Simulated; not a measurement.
# Screened interactions in RbPdCl3 (cubic perovskite) (Pm-3m)

How strongly is the local Coulomb interaction screened in RbPdCl3 (cubic perovskite) (Pm-3m)?

Calculated with an electronic-structure code; non-magnetic LDA, then constrained RPA, plane waves, PAW.

The structure was built from a prototype and need not be the compound's stable phase.

### Step 1. The structure

Symmetry: Pm-3m, No. 221, cubic system. Conventional cell: a = 4.823 Å, b = 4.823 Å, c = 4.823 Å, α = 90.00°, β = 90.00°, γ = 90.00°. Nearest to Rb lie 12 Cl at 3.41 Å. Nearest to Pd lie 6 Cl at 2.41 Å. Cl has 2 Pd at 2.41 Å and 4 Rb at 3.41 Å nearest. Farther neighbours and most contacts between anions are not listed.

The structure was relaxed with LDA. The structure type comes from a generator and need not be one that this composition takes. The structure was generated from a model, not taken from a measurement. The runs that relaxed it are not among those shown. The program's search for lower electronic states was switched off, so nothing shows that the state found is the lowest. The default PAW set here is soft_2. Its files were made with PBE.

### Step 2. LDA bands and orbital weights

This step: DFT, LDA, plane waves, PAW.

Input file input.yaml:

```yaml
crystal:
  lattice:
    - [0.0, -4.82303783, 0.0]
    - [0.0, 0.0, 4.82303783]
    - [-4.82303783, 0.0, 0.0]
  atoms:
    - { symbol: Rb, position: [0.0, 0.0, 0.0] }
    - { symbol: Pd, position: [0.5, 0.5, 0.5] }
    - { symbol: Cl, position: [0.5, 0.5, 0.0] }
    - { symbol: Cl, position: [0.5, 0.0, 0.5] }
    - { symbol: Cl, position: [0.0, 0.5, 0.5] }
kpoints:
  mp_grid: { grid: [6, 6, 6] }
  band_path:
    path:
      - [[0.0, 0.0, 0.0], [0.0, 0.5, 0.0], [0.5, 0.5, 0.0], [0.0, 0.0, 0.0], [0.5, 0.5, 0.5], [0.0, 0.5, 0.0]]
      - [[0.5, 0.5, 0.5], [0.5, 0.5, 0.0]]
    npoints: 10
hamiltonian:
  xc: lda
scf:
  occupations: { method: gaussian, width: 0.08 }
  n_extra_bands: 19
  max_iter: 150
  lower_state_search: "off"
output:
  eigenvalues: true
  forces: true
  stress: true
  fatbands: true
  write_density: true
  write_potential: true
  elf: true
  volumetric_format: npy
```

On the command line:

```
dft run input.yaml --threads 4 --pin off --max-ram 9216MiB --backend cpu --events-out ev --progress --plain --runs-dir out
```

Numbers of over 12 decimals in the logs are rounded to 6 here.

What it wrote:

```text
scf.n_extra_bands = 19 over 24 filled bands (N_el = 48.0): the run solves 43 bands
Engine: dft, x86_64-unknown-linux-gnu
Pseudopotentials: kind: paw
Pseudopotential: Rb, paw, valence charge 9, recommended cutoff 420 eV (normal), Rb.paw
Pseudopotential: Pd, paw, valence charge 18, recommended cutoff 420 eV (normal), Pd.paw
Pseudopotential: Cl, paw, valence charge 7, recommended cutoff 420 eV (normal), Cl.paw
Functional definition: SPW92
  exchange = slater_x
  correlation = pw_c
Crystal: 5 atoms, lattice volume = 112.192 Å³
Basis set: ecut = 420 eV, 2109 PW (Γ)
Bands: 43, of which v1, the nominal top of the filled ones, is band 24 counted from 1 (23 counted from 0)
Symmetry: 48 space group operations
Space group: Pm-3m (ITA 221), of the structure as read, at distance tolerance 4.8e-5 Å
k-points: 20 of 216
Non-local potential: Rb, projectors of the file, l = 0: 3, l = 1: 2, l = 2: 2
Non-local potential: Pd, projectors of the file, l = 0: 2, l = 1: 2, l = 2: 2, l = 3: 1
Non-local potential: Cl, projectors of the file, l = 0: 2, l = 1: 2, l = 2: 2
PAW form: soft (Blöchl's): semilocal exchange-correlation on the pseudo side does not see the compensation charge
PAW frozen core: Rb, regenerated for the run's functional, and the local potential with it (the file was generated under x = pbe(κ = 0.804, μ = 0.219515), c = pbe(β = 0.066725))
PAW frozen core: Pd, regenerated for the run's functional, and the local potential with it (the file was generated under x = pbe(κ = 0.804, μ = 0.219515), c = pbe(β = 0.066725))
PAW frozen core: Cl, regenerated for the run's functional, and the local potential with it (the file was generated under x = pbe(κ = 0.804, μ = 0.219515), c = pbe(β = 0.066725))
PAW one-centre angular grid: Rb, 110 points (default); XC on 64 Gauss nodes
PAW one-centre angular grid: Pd, 590 points (default); XC on 64 Gauss nodes
PAW one-centre angular grid: Cl, 110 points (default); XC on 64 Gauss nodes
Initial density: superposition of atomic densities (neutral atoms: chi_scale 0, normalization atom), corrected by the library's trained network
Initial wavefunctions: pseudopotential atomic-orbital guess
Functional: x = slater, c = lda
SCF iter   1: F=—  HF=-13153.292810 eV  |F-HF|=—  |Δ(HF+E_count)|=         —  Δρ=7.60e-3  dr2=5.54e-2  ethr=1.77e-3  ⟨swp⟩=5.8  Hψ=3931  notcnv=0  defer=168
preconditioner: auto → LDOS  [insulator: Δε(μ)=0.408 eV  Ē_g=15.065 eV  σ=0.080 eV  W_gap=0.77  n_scr=26 (ndim 8)  ℏωp=21.6 eV  f_vac=0.025  D(μ)=2.24/eV (n_scr^D=18)  ε∞_Penn≈3.1  β→1.0]
SCF iter   2: F=—  HF=-13153.282231 eV  |F-HF|=—  |Δ(HF+E_count)|=   1.06e-2  Δρ=3.82e-3  dr2=1.42e-2  ethr=1.15e-4  ⟨swp⟩=2.0  Hψ=1601  notcnv=0  defer=244
SCF iter   3: F=—  HF=-13153.276866 eV  |F-HF|=—  |Δ(HF+E_count)|=   5.37e-3  Δρ=1.01e-3  dr2=1.30e-3  ethr=2.95e-5  ⟨swp⟩=2.0  Hψ=1097  notcnv=0  defer=244
SCF iter   4: F=—  HF=-13153.276531 eV  |F-HF|=—  |Δ(HF+E_count)|=   3.34e-4  Δρ=3.40e-4  dr2=1.64e-4  ethr=2.71e-6  ⟨swp⟩=2.0  Hψ=836  notcnv=0  defer=244
SCF iter   5: F=—  HF=-13153.276504 eV  |F-HF|=—  |Δ(HF+E_count)|=   2.75e-5  Δρ=8.51e-5  dr2=1.06e-5  ethr=3.43e-7  ⟨swp⟩=2.4  Hψ=891  notcnv=0  defer=244
SCF iter   6: F=—  HF=-13153.276493 eV  |F-HF|=—  |Δ(HF+E_count)|=   1.01e-5  Δρ=1.11e-5  dr2=1.20e-7  ethr=2.21e-8  ⟨swp⟩=2.2  Hψ=947  notcnv=0  defer=244
SCF iter   7: F=-13153.276493 eV  HF=-13153.276493 eV  |F-HF|=1.84e-10  |Δ(HF+E_count)|=   5.54e-9  Δρ=1.25e-6  dr2=9.00e-10  ethr=2.08e-10  ⟨swp⟩=16.6  Hψ=6788  notcnv=0
SCF 1 converged in 7 iterations: F = -13153.276493 eV  dr2 = 9.00e-10
  greatest PAW one-centre occupation: 0.998 electrons in one spin orbital (limit 2), on the Pd atom at site 1 (counted from 0), in its partial waves of l = 0
NSCF: frozen V_eff on 62 k-points
SCF converged after 7 iterations
Free energy (F): -13153.276493 eV
Harris-Foulkes:  -13153.276493 eV  (|F-HF|=1.84e-10)
Internal energy: -13153.269338 eV  (E = F + TS)
E sigma→0 (E₀):  -13153.272916 eV
Entropy (-TS):   -0.007155 eV (-1.431 meV/atom)
Fermi energy:    6.244310 eV
--- Per-component energies (eV) ---
  E_band       = -434.891739
  E_kinetic    = 1190.942356
  E_local      = -4526.220299  (includes V_loc(G=0)·N_el)
  E_nonlocal   = 492.956826
  E_hartree    = 1743.130893
  E_xc         = -614.709507
  E_vxc        = -712.377367  (∫ρ·V_xc dr)
  E_paw        = -8022.393274  (= ΣΔE_a)
  E_vpaw       = -366.454199  (= ΣTr[D̂ρ^β])
  E_aug_tail   = 0.000507  (compensation charges beyond the density's cutoff)
  E_ewald      = -3418.500308
  E_core_change = 1.523468  (= ΣΔE_core)
  E_smearing   = -0.007155  (= −TS)
  E_closure    = 0.000000  (closes the sum)
  Σ components = -13153.276493   (vs F -13153.276493, Δ=0.00e0)
--- Forces (eV/Å), atoms counted from 1 ---
  atom   1  Rb     0.00000000    -0.00000000     0.00000000
  atom   2  Pd    -0.00000000     0.00000000     0.00000000
  atom   3  Cl    -0.00000000    -0.00000000    -0.00000000
  atom   4  Cl     0.00000000     0.00000000     0.00000000
  atom   5  Cl    -0.00000000     0.00000000     0.00000000
  max |Σ_I F_I| component: 9.12e-29 eV/Å
--- Stress (GPa, compression-positive) ---
       -0.275590      -0.000000      -0.000000
       -0.000000      -0.275590      -0.000000
        0.000000       0.000000      -0.275590
  P = ⅓ Tr σ = -0.2756 GPa (-2.756 kbar)
--- Band table (eV; the first three rows and the last of 20) ---
  k-point 0: bands = [... 20 lower, 4.3999, 4.3999, 4.5073, 4.5073, 4.5073, 10.0355, 10.7081, 11.5135, ... 15 higher]
  k-point 1: bands = [... 20 lower, 4.2746, 4.4015, 4.7933, 4.7933, 5.3590, 10.5595, 11.1322, 11.7988, ... 15 higher]
  k-point 2: bands = [... 20 lower, 4.2528, 4.4037, 5.2734, 5.2734, 6.0029, 11.9282, 12.1936, 12.5640, ... 15 higher]
  k-point 19: bands = [... 20 lower, 5.5576, 5.5576, 5.5576, 8.7102, 8.7102, 11.9620, 12.0939, 12.0939, ... 15 higher]
```

Run time: 1.4 s. Hardware: 4 threads of AMD EPYC 9R45, shared host; peak memory 0.55 GiB; 5.3 s of CPU time.

In the SCF lines HF is the Harris–Foulkes energy and dr2 the Hartree energy of the density residual, in eV; the loop may stop once dr2 is under the threshold and the program's other checks hold. Hψ counts applications of the Hamiltonian.

This step gave:

- pressure: -0.2756 GPa

Electronic bands along the path, in eV, zero at the Fermi level:

```tsv
point	band 21	band 22	band 23	band 24	band 25	band 26	band 27	band 28
Γ	-1.84	-1.84	-1.74	-1.74	-1.74	3.79	4.46	5.27
halfway	-1.97	-1.84	-1.19	-1.19	-0.51	4.94	5.36	5.89
X	-2.01	-1.84	-0.77	-0.77	-0.04	6.46	6.84	7.06
halfway	-1.26	-1.20	-0.85	-0.81	1.24	7.11	7.30	7.42
M	-1.11	-0.84	-0.84	-0.83	2.46	7.72	7.74	7.83
halfway	-1.31	-1.25	-1.20	-1.16	0.54	5.63	6.01	6.47
Γ	-1.84	-1.84	-1.74	-1.74	-1.74	3.79	4.46	5.27
halfway	-1.29	-1.14	-1.14	0.50	0.50	6.03	6.12	6.82
R	-0.69	-0.69	-0.69	2.47	2.47	5.72	5.85	5.85
halfway	-1.15	-0.87	-0.78	0.43	1.48	6.60	6.89	7.48
X	-2.01	-1.84	-0.77	-0.77	-0.04	6.46	6.84	7.06
jump to R	-0.69	-0.69	-0.69	2.47	2.47	5.72	5.85	5.85
halfway	-0.80	-0.80	-0.76	0.81	2.46	6.46	6.67	6.67
M	-1.11	-0.84	-0.84	-0.83	2.46	7.72	7.74	7.83
```

Of the projections kept (Pd 4d, Cl 3p), the largest for each band there; the rest of the weight can lie on other orbitals:

```tsv
point	band 21	band 22	band 23	band 24	band 25	band 26	band 27	band 28
Γ	Pd 4d 0.89	Pd 4d 0.89	Cl 3p 0.98	Cl 3p 0.98	Cl 3p 0.98	-	-	Pd 4d 0.01
X	Cl 3p 0.99	Pd 4d 0.90	Pd 4d 0.50	Pd 4d 0.50	Pd 4d 0.56	Cl 3p 0.09	-	Cl 3p 0.02
M	Pd 4d 0.74	Pd 4d 0.53	Pd 4d 0.53	Pd 4d 0.67	Cl 3p 0.55	Cl 3p 0.02	Pd 4d 0.01	-
Γ	Pd 4d 0.89	Pd 4d 0.89	Cl 3p 0.98	Cl 3p 0.98	Cl 3p 0.98	-	-	Pd 4d 0.01
R	Pd 4d 0.62	Pd 4d 0.62	Pd 4d 0.62	Cl 3p 0.55	Cl 3p 0.55	-	-	-
X	Cl 3p 0.99	Pd 4d 0.90	Pd 4d 0.50	Pd 4d 0.50	Pd 4d 0.56	Cl 3p 0.09	-	Cl 3p 0.02
```

Valence density in the ac plane at fractional y = 0.500, with atoms of Pd and Cl within 0.2 Å of it. It is the smooth field of the valence electrons, not physical close to the nuclei.

Values in e/Å³, 14 rows by 14 columns, each cell a mean:
```
 0  0  0  0  1  1  1  1  2  1  0  0  0  0
 0  0  0  0  0  1  1  1  1  1  0  0  0  0
 0  0  0  0  0  0  1  1  1  0  0  0  0  0
 0  0  0  0  0  0  1  1  0  0  0  0  0  0
 1  1  0  0  0  1  2  2  1  0  0  0  1  1
 2  2  1  0  1  3  8  9  6  1  0  1  1  2
 1  1  1  1  1  5 11 13  9  2  1  1  1  1
 1  2  1  0  1  4 10 11  8  2  1  1  1  1
 2  1  1  0  0  2  4  5  3  1  0  0  1  1
 1  0  0  0  0  0  1  1  1  0  0  0  0  1
 0  0  0  0  0  0  0  1  0  0  0  0  0  0
 0  0  0  0  0  1  1  1  1  0  0  0  0  0
 0  0  0  0  0  1  2  1  2  1  0  0  0  0
 0  0  0  0  1  2  1  1  2  1  0  0  0  0
```
Columns run along a (4.8 Å), rows up along c (4.8 Å). Atoms in or near the plane, at fractional coordinates: Pd at (0.50, 0.50), Cl at (0.50, 0.00), Cl at (0.00, 0.50).

ELF in the ac plane at fractional y = 0.500, with atoms of Pd and Cl within 0.2 Å of it. It is the smooth field of the valence electrons, not physical close to the nuclei.

Ten even steps from '0' (0.01) to '9' (0.89), each cell a mean:
```
00169976898400
00037888985100
53003566641014
97311222211158
99721343321489
89842555532698
47842543532686
68842554542687
99732455532589
98511222211379
75101344421036
21015788873001
00158987997300
00279964899500
```
Columns run along a (4.8 Å), rows up along c (4.8 Å). Atoms in or near the plane, at fractional coordinates: Pd at (0.50, 0.50), Cl at (0.50, 0.00), Cl at (0.00, 0.50).

### Step 3. Constrained RPA: Pd d + anion p, bands v13 to c1, 4×4×4 mesh, medium accuracy

Constrained RPA screens the interaction with every transition except those inside the target bands, which a later many-body model would treat itself.

This step: constrained RPA on LDA, plane waves, PAW.

input.yaml, the sections that differ from step 2:

```yaml
kpoints:
  mp_grid: { grid: [6, 6, 6] }
output:
  crpa:
    kmesh: [4, 4, 4]
    target_bands: [v13, c1]
    projections: [{ species: Pd, l: d, shell: 4 }, { species: Cl, l: p, shell: 3 }]
  local_orbitals:
    kmesh: [8, 8, 8]
    orbitals: [{ species: Pd, l: d, shell: 4 }, { species: Cl, l: p, shell: 3 }]
    window: { bands: [v13, c1] }
    seedname: lo
# crystal, hamiltonian, scf: as in step 2
```

What it wrote:

```text
[...]
Crystal: 5 atoms, lattice volume = 112.192 Å³
Basis set: ecut = 420 eV, 2109 PW (Γ)
Bands: 43, of which v1, the nominal top of the filled ones, is band 24 counted from 1 (23 counted from 0)
Symmetry: 48 space group operations
[...]
k-points: 20 of 216
[...]
SCF iter   1: F=—  HF=-13153.292812 eV  |F-HF|=—  |Δ(HF+E_count)|=         —  Δρ=7.60e-3  dr2=5.54e-2  ethr=1.77e-3  ⟨swp⟩=5.8  Hψ=3931  notcnv=0  defer=168
[...]
SCF iter   7: F=-13153.276493 eV  HF=-13153.276493 eV  |F-HF|=6.73e-11  |Δ(HF+E_count)|=   5.64e-9  Δρ=1.21e-6  dr2=7.67e-10  ethr=2.08e-10  ⟨swp⟩=10.7  Hψ=4259  notcnv=0
SCF 1 converged in 7 iterations: F = -13153.276493 eV  dr2 = 7.67e-10
[...]
NSCF: frozen V_eff on 38 k-points
[...]
cRPA screening: q 1/64
cRPA screening: q 2/64
cRPA screening: q 8/64 (q-point 3)
cRPA screening: q 11/64 (q-point 6)
cRPA screening: q 17/64 (q-point 7)
cRPA screening: q 29/64 (q-point 8)
cRPA screening: q 35/64 (q-point 11)
cRPA screening: q 38/64 (q-point 22)
cRPA screening: q 40/64 (q-point 23)
cRPA screening: q 46/64 (q-point 24)
cRPA screening: q 52/64 (q-point 27)
cRPA screening: q 58/64 (q-point 28)
cRPA screening: q 64/64 (q-point 43)
SCF converged after 7 iterations
Free energy (F): -13153.276493 eV
[...]
Internal energy: -13153.269338 eV  (E = F + TS)
E sigma→0 (E₀):  -13153.272916 eV
Entropy (-TS):   -0.007155 eV (-1.431 meV/atom)
Fermi energy:    6.244310 eV
[...]
--- Band table (eV; the first three rows and the last of 20) ---
  k-point 0: bands = [... 20 lower, 4.3999, 4.3999, 4.5073, 4.5073, 4.5073, 10.0355, 10.7081, 11.5135, ... 15 higher]
  k-point 1: bands = [... 20 lower, 4.2746, 4.4015, 4.7933, 4.7933, 5.3590, 10.5595, 11.1322, 11.7988, ... 15 higher]
  k-point 2: bands = [... 20 lower, 4.2528, 4.4037, 5.2734, 5.2734, 6.0029, 11.9282, 12.1936, 12.5640, ... 15 higher]
  k-point 19: bands = [... 20 lower, 5.5576, 5.5576, 5.5576, 8.7102, 8.7102, 11.9620, 12.0939, 12.0939, ... 15 higher]
--- cRPA (band scheme, projected local orbitals): target bands 12..25 (1-based), 14 Wannier function(s), 4×4×4 mesh, 50 bands' worth read of 55 solved, ecut_chi 136.0 eV, v(q+G=0) probe_charge, pair densities all_electron ---
  bands read: the sum over 50 bands ends inside a degenerate multiplet in 13 slots, whose members it reads at an even weight; the widest, k=42: bands 50 to 52 (counted from 1) at 1/3 each
  χ-basis size per q: N_G = 388..437
  window electrons = 26.0000, filled by tetrahedron_uncorrected; constrained ε̄⁻¹(q = 0, 0) head = 0.345147; min gauge Gram eig = 0.8388
  Kanamori averages over each shell's own Wannier functions (sites counted from 0, functions from 1):
  Each shell's averages of U are screened by what lies outside the whole window alone: parameters of one model of all the shells.
    Site 1, 4D, 5 of 5 d orbitals (Wannier functions 1, 2, 3, 4, 5; wannier90's mr 1, 2, 3, 4, 5):
      screened: U = 6.5685 eV, U' = 5.5373 eV, J = 0.5106 eV
      screened, to within: U = 9.9e-3 eV, U' = 9.9e-3 eV, J = 7.3e-4 eV
      bare: V = 17.5958 eV, V' = 16.2504 eV, J = 0.6648 eV
    Site 2, 3P, 3 of 3 p orbitals (Wannier functions 6, 7, 8; wannier90's mr 1, 2, 3):
      screened: U = 5.7802 eV, U' = 4.7698 eV, J = 0.4919 eV
      screened, to within: U = 6.5e-3 eV, U' = 6.5e-3 eV, J = 6.9e-4 eV
      bare: V = 13.5790 eV, V' = 12.1003 eV, J = 0.7199 eV
    Site 3, 3P, 3 of 3 p orbitals (Wannier functions 9, 10, 11; wannier90's mr 1, 2, 3):
      screened: U = 5.7802 eV, U' = 4.7698 eV, J = 0.4919 eV
      screened, to within: U = 6.5e-3 eV, U' = 6.5e-3 eV, J = 6.9e-4 eV
      bare: V = 13.5790 eV, V' = 12.1003 eV, J = 0.7199 eV
    Site 4, 3P, 3 of 3 p orbitals (Wannier functions 12, 13, 14; wannier90's mr 1, 2, 3):
      screened: U = 5.7802 eV, U' = 4.7698 eV, J = 0.4919 eV
      screened, to within: U = 6.5e-3 eV, U' = 6.5e-3 eV, J = 6.9e-4 eV
      bare: V = 13.5790 eV, V' = 12.1003 eV, J = 0.7199 eV
  Hermiticity witness max|P − P†| over intra, direct and exchange elements: 1.24e-14 eV (screened), 3.55e-15 eV (bare)
  Reality witness max|Im| over intra, direct and exchange elements: 1.25e-8 eV (screened), 6.98e-12 eV (bare)
```

The job ended after 2.3 min (4 threads; peak memory 1 GiB; 8.5 min of CPU time).

This step gave:

- U: 6.568 eV
- U prime (inter-orbital): 5.537 eV
- J: 0.5106 eV
- bare V: 17.60 eV
- bare J: 0.6648 eV
- stated bound on U: 0.009825 eV
- U over bare V: 0.3733
- electrons in the window: 26.00
- head of the constrained inverse dielectric matrix: 0.3451
- least eigenvalue of the projection's overlap: 0.8388
- target functions: 14
- bands in the sums: 50
- r.m.s. miss of the model bands: 8.10e-5 eV
- width of the target bands: 8.991 eV
- weight of the projected orbitals in the window: 0.9689

On the Pd d shell, screening brings the on-site interaction from 17.6 eV down to U = 6.57 eV.

[end of part 1 of 2]

[Paths, hosts, dates, memory and timing lines, banners, echoed tables and standing remarks are left out of the program output.]

[Logs are printed without paths, hosts, clocks, repeated set-up lines and the standing remarks that a program may print on its own settings, such as how far it seeks lower states.]

[Runs of the session that timed out or met a known fault of the program may be left out.]

[Hosts, paths, dates, database ids (printed as entryN), source tags and the programs' standing remarks are cut or masked in the printed files.]
